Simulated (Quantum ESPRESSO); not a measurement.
# Fe(100), 5 layers: parallel layout and speed, part 2 of 5

Which layout of ranks, pools and threads suits Fe(100), 5 layers? The physics should not care; the clock does.

Quantum ESPRESSO 7.5; plane-wave DFT, PBE, SSSP efficiency pseudopotentials.

So far. Step 2 (Ground state: 4 ranks, 4 pools, 1 thread a rank): Inside the slab this potential holds the local part of the pseudopotentials, which can be repulsive at the nuclei; only its value in the vacuum has a meaning of its own.

### Step 3. Self-consistent run: 4 ranks, 2 pools, 1 thread a rank

File c1.in:

```
&control
  prefix = 'c1'
  outdir = './out'
  pseudo_dir = './pseudo'
  calculation = 'scf'
  tprnfor = .true.
/
&system
  ibrav = 0
  nat = 5
  ntyp = 1
  ecutwfc = 45
  ecutrho = 360
  occupations = 'smearing'
  smearing = 'mv'
  degauss = 0.02
  assume_isolated = 'esm'
  esm_bc = 'bc1'
  nspin = 2
  starting_magnetization(1) = 0.42
/
&electrons
  conv_thr = 1e-07
  mixing_beta = 0.4
  electron_maxstep = 120
  mixing_mode = 'local-TF'
/
ATOMIC_SPECIES
  Fe  55.8450  Fe.pbe-spn-kjpaw_psl.0.2.1.UPF
CELL_PARAMETERS angstrom
  2.87000000000000 0.00000000000000 0.00000000000000
  0.00000000000000 2.87000000000000 0.00000000000000
  0.00000000000000 0.00000000000000 21.74000000000000
ATOMIC_POSITIONS crystal
  Fe  0.000000000000 0.000000000000 -0.132014719411
  Fe  0.500000000000 0.500000000000 -0.066007359706
  Fe  0.000000000000 0.000000000000 0.000000000000
  Fe  0.500000000000 0.500000000000 0.066007359706
  Fe  0.000000000000 0.000000000000 0.132014719411
K_POINTS automatic
  8 8 1 0 0 0
```

Launch:

```
> OMP_NUM_THREADS=1 mpirun -n 4 pw.x -nk 2 -in c1.in > c1.out
```

What it wrote:

```text
[banner, memory and clock lines left out]
Program PWSCF v.7.5 starts
[...]
Message from routine setup:
[...]
number of electrons       =        80.00
     number of Kohn-Sham states=           48
     kinetic-energy cutoff     =      45.0000  Ry
     charge density cutoff     =     360.0000  Ry
[...]
number of k points=    15  Marzari-Vanderbilt smearing, width (Ry)=  0.0200
[...]
Dense  grid:   139541 G-vectors     FFT dimensions: (  36,  36, 250)
[...]
negative rho (up, down):  6.541E-04 2.672E-04
     Starting wfcs are   65 randomized atomic wfcs
[...]
negative rho (up, down):  3.875E-06 3.918E-04
[...]
estimated scf accuracy    <       4.80141172 Ry
     total magnetization       =    15.71 Bohr mag/cell
     absolute magnetization    =    15.84 Bohr mag/cell
[...]
negative rho (up, down):  7.316E-05 1.377E-03
[...]
estimated scf accuracy    <       1.33334324 Ry
     total magnetization       =    15.23 Bohr mag/cell
     absolute magnetization    =    15.44 Bohr mag/cell
[...]
negative rho (up, down):  4.087E-04 3.330E-03
[...]
estimated scf accuracy    <       0.59792310 Ry
     total magnetization       =    14.24 Bohr mag/cell
     absolute magnetization    =    14.88 Bohr mag/cell
[...]
negative rho (up, down):  3.758E-05 2.012E-03
[...]
estimated scf accuracy    <       0.15921480 Ry
     total magnetization       =    13.27 Bohr mag/cell
     absolute magnetization    =    14.18 Bohr mag/cell
[...]
negative rho (up, down):  4.481E-07 1.039E-03
[...]
estimated scf accuracy    <       0.08505002 Ry
     total magnetization       =    13.13 Bohr mag/cell
     absolute magnetization    =    13.97 Bohr mag/cell
[...]
negative rho (up, down):  2.620E-06 8.028E-04
[...]
estimated scf accuracy    <       0.05547266 Ry
     total magnetization       =    13.43 Bohr mag/cell
     absolute magnetization    =    14.18 Bohr mag/cell
[...]
negative rho (up, down):  2.243E-07 7.937E-04
[...]
estimated scf accuracy    <       0.08137357 Ry
     total magnetization       =    13.38 Bohr mag/cell
     absolute magnetization    =    13.99 Bohr mag/cell
[...]
negative rho (up, down):  3.356E-07 8.101E-04
[...]
estimated scf accuracy    <       0.04407033 Ry
     total magnetization       =    13.47 Bohr mag/cell
     absolute magnetization    =    14.10 Bohr mag/cell
[...]
negative rho (up, down):  1.244E-06 8.345E-04
[...]
estimated scf accuracy    <       0.06134459 Ry
     total magnetization       =    13.24 Bohr mag/cell
     absolute magnetization    =    13.87 Bohr mag/cell
[...]
negative rho (up, down):  3.350E-07 8.137E-04
[...]
estimated scf accuracy    <       0.03373959 Ry
     total magnetization       =    13.42 Bohr mag/cell
     absolute magnetization    =    14.04 Bohr mag/cell
[...]
negative rho (up, down):  2.686E-03 4.365E-03
[...]
estimated scf accuracy    <       0.00976586 Ry
     total magnetization       =    13.43 Bohr mag/cell
     absolute magnetization    =    14.03 Bohr mag/cell
[...]
negative rho (up, down):  5.765E-03 8.716E-03
[...]
estimated scf accuracy    <       0.04791635 Ry
     total magnetization       =    13.44 Bohr mag/cell
     absolute magnetization    =    14.04 Bohr mag/cell
[...]
negative rho (up, down):  3.631E-03 6.283E-03
[...]
estimated scf accuracy    <       0.01601045 Ry
     total magnetization       =    13.47 Bohr mag/cell
     absolute magnetization    =    14.06 Bohr mag/cell
[...]
negative rho (up, down):  3.115E-03 5.007E-03
[...]
estimated scf accuracy    <       0.00722461 Ry
     total magnetization       =    13.41 Bohr mag/cell
     absolute magnetization    =    14.01 Bohr mag/cell
[...]
negative rho (up, down):  3.091E-03 4.761E-03
[...]
estimated scf accuracy    <       0.00726925 Ry
     total magnetization       =    13.33 Bohr mag/cell
     absolute magnetization    =    13.95 Bohr mag/cell
[...]
negative rho (up, down):  3.323E-03 5.097E-03
[...]
estimated scf accuracy    <       0.00479195 Ry
     total magnetization       =    13.39 Bohr mag/cell
     absolute magnetization    =    14.02 Bohr mag/cell
[...]
negative rho (up, down):  1.999E-03 4.227E-03
[...]
estimated scf accuracy    <       0.00056782 Ry
     total magnetization       =    13.43 Bohr mag/cell
     absolute magnetization    =    14.05 Bohr mag/cell
[...]
negative rho (up, down):  8.624E-04 3.549E-03
[...]
estimated scf accuracy    <       0.00046334 Ry
     total magnetization       =    13.45 Bohr mag/cell
     absolute magnetization    =    14.05 Bohr mag/cell
[...]
negative rho (up, down):  7.701E-04 3.568E-03
[...]
estimated scf accuracy    <       0.00014606 Ry
     total magnetization       =    13.45 Bohr mag/cell
     absolute magnetization    =    14.06 Bohr mag/cell
[...]
negative rho (up, down):  5.012E-04 3.408E-03
[...]
estimated scf accuracy    <       0.00009545 Ry
     total magnetization       =    13.44 Bohr mag/cell
     absolute magnetization    =    14.05 Bohr mag/cell
[...]
negative rho (up, down):  4.666E-04 3.367E-03
[...]
estimated scf accuracy    <       0.00003551 Ry
     total magnetization       =    13.44 Bohr mag/cell
     absolute magnetization    =    14.04 Bohr mag/cell
[...]
negative rho (up, down):  4.513E-04 3.350E-03
[...]
estimated scf accuracy    <       0.00000869 Ry
     total magnetization       =    13.44 Bohr mag/cell
     absolute magnetization    =    14.05 Bohr mag/cell
[...]
negative rho (up, down):  4.458E-04 3.339E-03
[...]
estimated scf accuracy    <       0.00000252 Ry
     total magnetization       =    13.45 Bohr mag/cell
     absolute magnetization    =    14.05 Bohr mag/cell
[...]
negative rho (up, down):  4.491E-04 3.344E-03
[...]
estimated scf accuracy    <       0.00000095 Ry
     total magnetization       =    13.44 Bohr mag/cell
     absolute magnetization    =    14.04 Bohr mag/cell
[...]
negative rho (up, down):  4.501E-04 3.349E-03
[...]
estimated scf accuracy    <       0.00000019 Ry
     total magnetization       =    13.44 Bohr mag/cell
     absolute magnetization    =    14.04 Bohr mag/cell
[...]
negative rho (up, down):  4.624E-04 3.367E-03
[...]
the Fermi energy is    -3.9456 ev
!    total energy              =   -1646.03791033 Ry
[...]
estimated scf accuracy    <       0.00000008 Ry
     smearing contrib. (-TS)   =       0.00142439 Ry
     internal energy E=F+TS    =   -1646.03933473 Ry
[...]
one-electron contribution =   11647.31876535 Ry
     hartree contribution      =   -5836.30545245 Ry
     xc contribution           =    -174.01993638 Ry
     ewald contribution        =   -6902.32225069 Ry
[...]
total magnetization       =    13.44 Bohr mag/cell
     absolute magnetization    =    14.04 Bohr mag/cell
     convergence has been achieved in  26 iterations
     negative rho (up, down):  4.624E-04 3.367E-03
[...]
Total force =     0.029257     Total SCF correction =     0.001721
[...]
```

The job ended after 2.4 min (4 MPI ranks of Arm Neoverse V2, shared host; peak memory 0.93 GiB).

Numbers from this step:

| Quantity | Value |
| --- | --- |
| Fermi energy | -3.946 eV |
| vacuum line at the lower end of the cell, over the Fermi level | 3.946 eV |
| vacuum line at the upper end of the cell, over the Fermi level | 3.946 eV |

The program's own clock; routines nest. Time by routine:

| routine | wall time (s) | calls |
| --- | --- | --- |
| PWSCF | 142.6 | 1 |
| electrons | 139.2 | 1 |
| c_bands | 99.57 | 26 |
| cegterg | 94.38 | 390 |
| h_psi | 57.2 | 2890 |
| fftw | 47.98 | 130388 |
| vloc_psi | 45.16 | 2890 |
| PAW_pot | 15.39 | 27 |
| sum_band | 14.96 | 26 |
| calbec | 8.11 | 3340 |
| h_psi:calbec | 5.98 | 2890 |
| cdiaghg | 5.94 | 2875 |
| add_vuspsi | 5.83 | 2890 |
| s_psi | 5.78 | 2890 |

Counted from each run's own zero (the Fermi level), the vacuum level differs from the first run's by +2 meV.

### Step 4. Self-consistent run: 4 ranks, 1 pool, 1 thread a rank

c2.in, as its differences from the input of step 3:

```diff
@@ -1,3 +1,3 @@
 &control
-  prefix = 'c1'
+  prefix = 'c2'
   outdir = './out'
```

Launch:

```
> OMP_NUM_THREADS=1 mpirun -n 4 pw.x -nk 1 -in c2.in > c2.out
```

What it wrote:

```text
[banner, memory and clock lines left out]
Program PWSCF v.7.5 starts
[...]
Message from routine setup:
[...]
number of electrons       =        80.00
     number of Kohn-Sham states=           48
     kinetic-energy cutoff     =      45.0000  Ry
     charge density cutoff     =     360.0000  Ry
[...]
number of k points=    15  Marzari-Vanderbilt smearing, width (Ry)=  0.0200
[...]
Dense  grid:   139541 G-vectors     FFT dimensions: (  36,  36, 250)
[...]
negative rho (up, down):  6.541E-04 2.672E-04
     Starting wfcs are   65 randomized atomic wfcs
[...]
negative rho (up, down):  3.837E-06 3.899E-04
[...]
estimated scf accuracy    <       4.79980516 Ry
     total magnetization       =    15.70 Bohr mag/cell
     absolute magnetization    =    15.83 Bohr mag/cell
[...]
negative rho (up, down):  7.623E-05 1.391E-03
[...]
estimated scf accuracy    <       1.33364621 Ry
     total magnetization       =    15.23 Bohr mag/cell
     absolute magnetization    =    15.44 Bohr mag/cell
[...]
negative rho (up, down):  4.073E-04 3.312E-03
[...]
estimated scf accuracy    <       0.60024698 Ry
     total magnetization       =    14.25 Bohr mag/cell
     absolute magnetization    =    14.88 Bohr mag/cell
[...]
negative rho (up, down):  3.943E-05 2.027E-03
[...]
estimated scf accuracy    <       0.15874443 Ry
     total magnetization       =    13.28 Bohr mag/cell
     absolute magnetization    =    14.18 Bohr mag/cell
[...]
negative rho (up, down):  4.261E-07 1.045E-03
[...]
estimated scf accuracy    <       0.08581980 Ry
     total magnetization       =    13.13 Bohr mag/cell
     absolute magnetization    =    13.96 Bohr mag/cell
[...]
negative rho (up, down):  3.007E-06 7.964E-04
[...]
estimated scf accuracy    <       0.05668353 Ry
     total magnetization       =    13.43 Bohr mag/cell
     absolute magnetization    =    14.18 Bohr mag/cell
[...]
negative rho (up, down):  2.700E-07 7.891E-04
[...]
estimated scf accuracy    <       0.09297202 Ry
     total magnetization       =    13.36 Bohr mag/cell
     absolute magnetization    =    13.97 Bohr mag/cell
[...]
negative rho (up, down):  3.040E-07 8.109E-04
[...]
estimated scf accuracy    <       0.04507488 Ry
     total magnetization       =    13.46 Bohr mag/cell
     absolute magnetization    =    14.09 Bohr mag/cell
[...]
negative rho (up, down):  1.154E-06 8.342E-04
[...]
estimated scf accuracy    <       0.06244943 Ry
     total magnetization       =    13.25 Bohr mag/cell
     absolute magnetization    =    13.88 Bohr mag/cell
[...]
negative rho (up, down):  3.488E-07 8.143E-04
[...]
estimated scf accuracy    <       0.03388674 Ry
     total magnetization       =    13.42 Bohr mag/cell
     absolute magnetization    =    14.05 Bohr mag/cell
[...]
negative rho (up, down):  2.547E-03 4.448E-03
[...]
estimated scf accuracy    <       0.01061906 Ry
     total magnetization       =    13.43 Bohr mag/cell
     absolute magnetization    =    14.04 Bohr mag/cell
[...]
negative rho (up, down):  5.873E-03 9.216E-03
[...]
estimated scf accuracy    <       0.04149785 Ry
     total magnetization       =    13.44 Bohr mag/cell
     absolute magnetization    =    14.05 Bohr mag/cell
[...]
negative rho (up, down):  4.151E-03 6.985E-03
[...]
estimated scf accuracy    <       0.01649037 Ry
     total magnetization       =    13.46 Bohr mag/cell
     absolute magnetization    =    14.06 Bohr mag/cell
[...]
negative rho (up, down):  2.957E-03 5.113E-03
[...]
estimated scf accuracy    <       0.01181235 Ry
     total magnetization       =    13.42 Bohr mag/cell
     absolute magnetization    =    14.03 Bohr mag/cell
[...]
negative rho (up, down):  2.987E-03 4.566E-03
[...]
estimated scf accuracy    <       0.00247658 Ry
     total magnetization       =    13.36 Bohr mag/cell
     absolute magnetization    =    13.98 Bohr mag/cell
[...]
negative rho (up, down):  3.505E-03 5.031E-03
[...]
estimated scf accuracy    <       0.01869520 Ry
     total magnetization       =    13.40 Bohr mag/cell
     absolute magnetization    =    14.01 Bohr mag/cell
[...]
negative rho (up, down):  2.767E-03 4.564E-03
[...]
estimated scf accuracy    <       0.00074699 Ry
     total magnetization       =    13.45 Bohr mag/cell
     absolute magnetization    =    14.05 Bohr mag/cell
[...]
negative rho (up, down):  1.186E-03 3.422E-03
[...]
estimated scf accuracy    <       0.00090348 Ry
     total magnetization       =    13.45 Bohr mag/cell
     absolute magnetization    =    14.05 Bohr mag/cell
[...]
negative rho (up, down):  3.213E-04 3.110E-03
[...]
estimated scf accuracy    <       0.00011478 Ry
     total magnetization       =    13.47 Bohr mag/cell
     absolute magnetization    =    14.07 Bohr mag/cell
[...]
negative rho (up, down):  6.256E-04 3.486E-03
[...]
estimated scf accuracy    <       0.00023849 Ry
     total magnetization       =    13.45 Bohr mag/cell
     absolute magnetization    =    14.05 Bohr mag/cell
[...]
negative rho (up, down):  5.280E-04 3.436E-03
[...]
estimated scf accuracy    <       0.00001060 Ry
     total magnetization       =    13.45 Bohr mag/cell
     absolute magnetization    =    14.05 Bohr mag/cell
[...]
negative rho (up, down):  4.758E-04 3.396E-03
[...]
estimated scf accuracy    <       0.00000311 Ry
     total magnetization       =    13.45 Bohr mag/cell
     absolute magnetization    =    14.05 Bohr mag/cell
[...]
negative rho (up, down):  4.608E-04 3.370E-03
[...]
estimated scf accuracy    <       0.00000077 Ry
     total magnetization       =    13.45 Bohr mag/cell
     absolute magnetization    =    14.04 Bohr mag/cell
[...]
negative rho (up, down):  4.621E-04 3.371E-03
[...]
estimated scf accuracy    <       0.00000018 Ry
     total magnetization       =    13.45 Bohr mag/cell
     absolute magnetization    =    14.04 Bohr mag/cell
[...]
negative rho (up, down):  4.656E-04 3.378E-03
[...]
estimated scf accuracy    <       0.00000010 Ry
     total magnetization       =    13.44 Bohr mag/cell
     absolute magnetization    =    14.04 Bohr mag/cell
[...]
negative rho (up, down):  4.622E-04 3.366E-03
[...]
the Fermi energy is    -3.9392 ev
!    total energy              =   -1646.03791037 Ry
[...]
estimated scf accuracy    <       0.00000005 Ry
     smearing contrib. (-TS)   =       0.00142617 Ry
     internal energy E=F+TS    =   -1646.03933654 Ry
[...]
one-electron contribution =   11647.34024472 Ry
     hartree contribution      =   -5836.32607923 Ry
     xc contribution           =    -174.02078806 Ry
     ewald contribution        =   -6902.32225069 Ry
[...]
total magnetization       =    13.44 Bohr mag/cell
     absolute magnetization    =    14.04 Bohr mag/cell
     convergence has been achieved in  26 iterations
     negative rho (up, down):  4.622E-04 3.366E-03
[...]
Total force =     0.029641     Total SCF correction =     0.000491
[...]
```

The job ended after 2.5 min (4 MPI ranks; peak memory 0.81 GiB; 10 min of CPU time).

Numbers from this step:

- Fermi energy: -3.939 eV
- vacuum line at the lower end of the cell, over the Fermi level: 3.939 eV
- vacuum line at the upper end of the cell, over the Fermi level: 3.939 eV

The program's own clock; routines nest. Time by routine:

| routine | wall time (s) | calls |
| --- | --- | --- |
| PWSCF | 151.2 | 1 |
| electrons | 147.9 | 1 |
| c_bands | 110.5 | 26 |
| cegterg | 108.5 | 780 |
| h_psi | 62.25 | 5831 |
| fftw | 52.31 | 268446 |
| vloc_psi | 49.27 | 5831 |
| PAW_pot | 16.15 | 27 |
| sum_band | 15.23 | 26 |
| cdiaghg | 11.98 | 5801 |
| calbec | 8.77 | 6731 |
| h_psi:calbec | 6.55 | 5831 |
| add_vuspsi | 6.18 | 5831 |
| s_psi | 6.12 | 5831 |

Counted from each run's own zero (the Fermi level), the vacuum level differs from the first run's by -4 meV.

(Continued in part 3 of 5.)

[Logs are printed without paths, hosts, clocks, repeated set-up lines and the standing remarks that a program may print on its own settings, such as how far it seeks lower states.]

[Hosts, paths, dates, database ids (printed as entryN), source tags and the programs' standing remarks are cut or masked in the printed files.]

[Maps of the electrostatic potential energy from the unnamed code leave out the sawtooth potential of an applied field or a dipole correction, so their vacuum need not be flat; planar profiles and work functions include it.]
